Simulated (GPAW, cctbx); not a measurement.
# Bonding in KSc2Cl7 as X-rays see it

Aim: compute the bonding part of the density of KSc2Cl7, find which reflections carry it, and see how it biases an ordinary refinement.

The cell comes from substitution in a known structure type and wasn't matched to any measured phase. All numbers below are calculated.

## Step 1: Find the equilibrium geometry

The density hangs on the geometry, so cell and atoms are relaxed first, with the symmetry held. The cutoff is set higher than for the density because stress converges slowly with plane waves.

Settings: GPAW 26.7.0, PBE, 570 eV, 3×2×2 k-points (along the axes of the calculation cell), Fermi–Dirac width 0.05 eV, BFGS to 0.03 eV/Å.

```text
cell
1.0
     0.000000000    0.000000000    5.032000000
     4.061000000   -6.485500000    0.000000000
     4.061000000    6.485500000    0.000000000
Sc K Cl
2 1 7
Direct
0.500000000 0.690700000 0.309300000
0.500000000 0.309300000 0.690700000
0.000000000 0.000000000 0.000000000
0.500000000 0.500000000 0.500000000
0.500000000 0.958000000 0.673200000
0.500000000 0.042000000 0.326800000
0.500000000 0.673200000 0.958000000
0.500000000 0.326800000 0.042000000
0.000000000 0.705900000 0.294100000
0.000000000 0.294100000 0.705900000
```

```console
$ OMP_NUM_THREADS=1 mpirun -n 4 gpaw python run.py > gpaw.log
```

```text
BFGS:    0      -43.268124        0.687028
BFGS:    1      -43.285557        0.599251
BFGS:    2      -43.353800        0.083184
BFGS:    3      -43.355774        0.076899
...
BFGS:   11      -43.361256        0.056531
BFGS:   12      -43.361808        0.030276
BFGS:   13      -43.361944        0.024765
cell  4.9844 7.7062 7.7062  116.34 90.00 90.00
volume 265.282 A^3, largest force 0.009 eV/A, largest stress 0.15 GPa
```

After 13 steps the volume has changed by +0.1 % and the energy by -0.094 eV; the largest stress left is 0.15 GPa. It took 3.4 min on 4 cores of Arm Neoverse V2 (shared host), peak memory 1.3 GiB.

Relaxed structure: Cmmm (no. 65), a = 8.1289 Å, b = 13.0945 Å, c = 4.9844 Å, α = 90.00°, β = 90.00°, γ = 90.00°.

| atom | mult. | x | y | z |
| --- | --- | --- | --- | --- |
| Sc1 | 4 | 1/2 | 0.8029 | 1/2 |
| K1 | 2 | 0 | 0 | 0 |
| Cl1 | 2 | 1/2 | 0 | 1/2 |
| Cl2 | 8 | 0.8119 | 0.8587 | 1/2 |
| Cl3 | 4 | 1/2 | 0.7985 | 0 |

## Step 2: The all-electron density

X-rays see the whole electron density, so the PAW density is rebuilt with its core regions. Subtracting spherical free atoms from the same code cancels the cores and leaves the deformation density Δρ, the part due to bonding.

Settings: PBE, 450 eV, 4×3×3 k-points (along the axes of the calculation cell), Fermi–Dirac width 0.05 eV; primitive cell of 10 atoms.

```console
$ OMP_NUM_THREADS=1 mpirun -n 4 gpaw python run.py > gpaw.log
```

```text
|iter:   1|       0s |  -44.533570 | +0.34 |       |
|iter:   2|       1s |  -44.273115 | -0.30 | -1.20 |
|iter:   3|       3s |  -43.211329 | -0.60 | -1.26 |
...
|iter:  14|      19s |  -43.248494c| -6.73 | -6.22c|
|iter:  15|      21s |  -43.248494c| -7.12 | -6.70c|
|iter:  16|      22s |  -43.248494c| -7.56c| -6.82c|
```

```text
grid (50, 80, 80)  electrons 180.000  moved by bonding 1.829 e
deformation density beyond 0.5 A of the nuclei: max 0.117, min -0.087 e/A^3
atom        x       y       z   Voronoi charge  moment
Sc1    0.5000  0.6971  0.3029      0.330       0.00
Sc2    0.5000  0.3029  0.6971      0.330       0.00
K 3    0.0000  0.0000  0.0000      0.256       0.00
Cl4    0.5000  0.5000  0.5000     -0.155       0.00
Cl5    0.5000  0.9532  0.6706     -0.145       0.00
Cl6    0.5000  0.0468  0.3294     -0.145       0.00
Cl7    0.5000  0.6706  0.9532     -0.145       0.00
Cl8    0.5000  0.3294  0.0468     -0.145       0.00
Cl9    0.0000  0.7015  0.2985     -0.090       0.00
Cl10   0.0000  0.2985  0.7015     -0.090       0.00
mean inner potential of superposed free atoms 10.915 V
total magnetic moment 0.000 muB
```

Deformation density in a plane through the shortest contact of the Sc atom at the origin, in 0.01 e/Å³ (clipped at ±99); x from -1.6 to 4.1 Å, y from 2.4 down to -2.4 Å:

```text
  0   1   3   .   .   .   3   1   0   0   0   0   0   0   1   3
  0   1   3   2  -2   2   3   1   0   0   0   0   0   0   0   2
 -1   0   2   5   7   6   2   0  -1  -1   0   0   0  -1  -1   1
 -1  -1  -1   1   3   2  -1  -2  -1   0   0   0   0   0  -1  -2
  1  -1  -4  -4   0  -3  -5  -2   1   2   2   2   3   2   0  -4
  6   2  -4  -5   .  -8  -3   0   5   5   0   .   2   7   4  -2
  9   5   2   5   .   .   5   3   8   4   .   .  -2   8   6   1
  7   3  -3  -5   .  -9  -4   0   5   5  -1   .   1   6   3  -3
  3   0  -4  -6  -2  -4  -6  -3   1   3   3   4   3   2  -1  -4
  0  -2  -3  -3  -2  -2  -3  -2  -1   0   1   1   1   0  -1  -2
 -1  -1  -2  -1   0  -1  -1  -1  -1  -1   0   0   0  -1  -1  -1
 -1  -1  -1  -1  -1  -1  -1  -1  -1  -1  -1  -1  -1  -1  -1  -1
 -1  -1  -1  -1  -1  -1  -1  -1  -1  -1  -1  -1  -1  -1  -1  -1
```

Atoms in or within 0.15 Å of the plane: Sc (0.0, 0.0), Cl (2.5, 0.0) Å. Dots mark points within about 0.45 Å of a nucleus; large values next to them are atomic features.

Cl gains most (-0.13 e) and Sc loses most (+0.33 e), in averages over each element's sites; Cl is the most electronegative element, but the order of the others doesn't follow electronegativity. Such charges fall far short of formal ones, since overlapping free atoms already put density on their neighbours. Along the shortest contact from the Sc atom at the map's origin, Sc–Cl at 2.49 Å, Δρ is +0.06 e/Å³ at the midpoint and highest, +0.09, 1.56 Å from Sc (points within 0.5 Å of a nucleus left out): a modest build-up. At the midpoints of other shortest contacts it is 0.00 (Cl–Cl, 3.02 Å) e/Å³. Point values carry grid noise of about 0.01 e/Å³. The run needed 16 iterations, 31 s.

## Step 3: From the density to structure factors

The Fourier components of Δρ, added to those of the free atoms, give the static X-ray structure factors; the Mott–Bethe relation turns them into the Fourier components V of the potential that fast electrons feel.

```text
static structure factors of the conventional cell: F in electrons, V (Mott-Bethe) in volts
   h  k  l      d  |F| table  |F| free   |F| DFT   change   |V| free  |V| DFT  change %
   1  1  0  6.9063    10.775    10.762    10.865    0.103     0.218    0.175    -19.5
   0  2  0  6.5473    71.911    71.976    72.200    0.224     2.063    1.980     -4.0
   0  0  1  4.9844   131.274   131.356   132.269    0.913     3.572    3.376     -5.5
   2  0  0  4.0645   106.568   106.667   106.335   -0.333     2.911    2.958      1.6
   1  1  1  4.0417    38.790    38.840    38.530   -0.310     1.077    1.120      4.1
   0  2  1  3.9659    34.246    34.314    33.560   -0.753     1.052    1.154      9.7
   1  3  0  3.8455    68.076    68.128    67.465   -0.662     1.856    1.941      4.6
   2  2  0  3.4532    23.769    23.742    23.291   -0.451     0.659    0.705      7.1
   0  4  0  3.2736     7.318     7.352     7.768    0.416     0.175    0.136    -22.0
   2  0  1  3.1499    66.951    67.090    68.523    1.432     1.530    1.407     -8.0
   1  3  1  3.0447    78.367    78.518    79.808    1.290     1.808    1.705     -5.7
   2  2  1  2.8385     3.236     3.399     4.390    0.991     0.136    0.067    -50.6
   0  4  1  2.7362    97.623    97.748    98.329    0.582     2.218    2.181     -1.7
   3  1  0  2.6534    88.838    88.905    89.619    0.714     2.056    2.012     -2.1
```

The largest X-ray change is +1.43 e on 201, 2.1 % of |F|. For electrons V goes as (Z − F)/g², so a change of F counts against Z − F, which is small at low angle and wherever the atoms' terms cancel: |V| of 221 moves by -50.6 % (0.14 to 0.07 V) against +29.2 % in |F|. These compare absolute values; so weak a component may also change sign. The last three rows still change by up to 0.99 e; the table stops while the angles are still low. The tabulated Hartree–Fock atoms differ from the free DFT atoms by up to 0.16 e, so the choice of reference atom matters too.

## Step 4: The functional ladder

The same geometry is run with other functionals, to see whether the bonding signal is larger than the spread between approximations. Free atoms are LDA for LDA and PBE otherwise. Any other changed setting is in the row's label.

```csv
run,ΔF 201 (e),ΔF 131 (e),ΔF 221 (e),q(Cl) (e),moved (e),time
PBE,+1.432,+1.290,+0.991,-0.131,1.829,31 s
LDA,+1.271,+1.133,+0.885,-0.123,1.657,28 s
RPBE,+1.547,+1.403,+1.047,-0.139,2.025,27 s
```

At the base's settings ΔF(201) spans +1.271 to +1.547 e, a spread of 19 % of the PBE value; over the three listed reflections the spread is at most 21 %, so sign and size hold across the functionals. Times are from shared hosts.

## Step 5: What a spherical-atom refinement makes of it

Routine crystallography fits spherical atoms. To see the bias, intensities are simulated from tabulated atoms plus the DFT change ΔF, so that bonding alone can misfit (17376 reflections of the full sphere, merged to the counts below, to 0.4 Å, 0.5 % proportional noise plus counting noise, assumed isotropic U as listed, Δρ smeared by the mean U) and refined with cctbx over different ranges.

| range | data | R1 | GooF | U Sc1 (true 0.0039) | U K1 (true 0.0041) | U Cl1 (true 0.0042) | U Cl2 (true 0.0042) | largest shift (Å) | Δρ max, min (e/Å³) |
| --- | --- | --- | --- | --- | --- | --- | --- | --- | --- |
| all data | 2443 | 0.0080 | 0.99 | 0.0039 | 0.0041 | 0.0042 | 0.0042 | 0.0001 | 0.30, -0.36 |
| low resolution, d > 0.84 | 294 | 0.0055 | 1.32 | 0.0040 | 0.0042 | 0.0043 | 0.0042 | 0.0003 | 0.10, -0.08 |
| high order, d < 0.75 | 2031 | 0.0093 | 0.94 | 0.0039 | 0.0041 | 0.0042 | 0.0042 | 0.0000 | 0.32, -0.30 |
| occupancies free, d > 0.7 | 491 | 0.0054 | 1.16 | 0.0038 | 0.0042 | 0.0043 | 0.0042 | 0.0002 | 0.14, -0.10 |

With all data GooF is 0.99, diluted by the many high-angle data; the misfit shows at low resolution; the top residual peak lies 0.83 Å from Cl and 2.61 Å from Sc. No U is off by more than 3 s.u. at low resolution. With Sc1 held at 1 and the scale free, the other occupancies refine to K1 1.005(0.002), Cl1 1.005(0.002), Cl2 1.004(0.001) and Cl3 1.004(0.002), on sites that are all full: they absorb part of the misfit, and only ratios to the fixed site mean anything.

## Step 6: Answer

Bonding moves 1.83 e in the primitive cell of KSc2Cl7 and changes the structure factors of the conventional cell in the table above by at most 1.43 e (201, 2.1 %), and among reflections above 2 % of the strongest by up to 29.2 % (221). The shortest bond, Sc–Cl, has Δρ = +0.06 e/Å³ at its midpoint. At the base's settings ΔF(201) spans +1.271 to +1.547 e, a spread of 19 % of the PBE value; over the three listed reflections the spread is at most 21 %, so sign and size hold across the functionals. With all data GooF is 0.99, diluted by the many high-angle data. Limits: static density, frozen cores, no spin–orbit coupling.

[Outputs are excerpts: Python notices, other lines and further rows are left out; steps that failed or that the build refused (PBEsol, TPSS) are not shown.]

[Logs are printed without paths, hosts, clocks, repeated set-up lines and the standing remarks that a program may print on its own settings, such as how far it seeks lower states.]
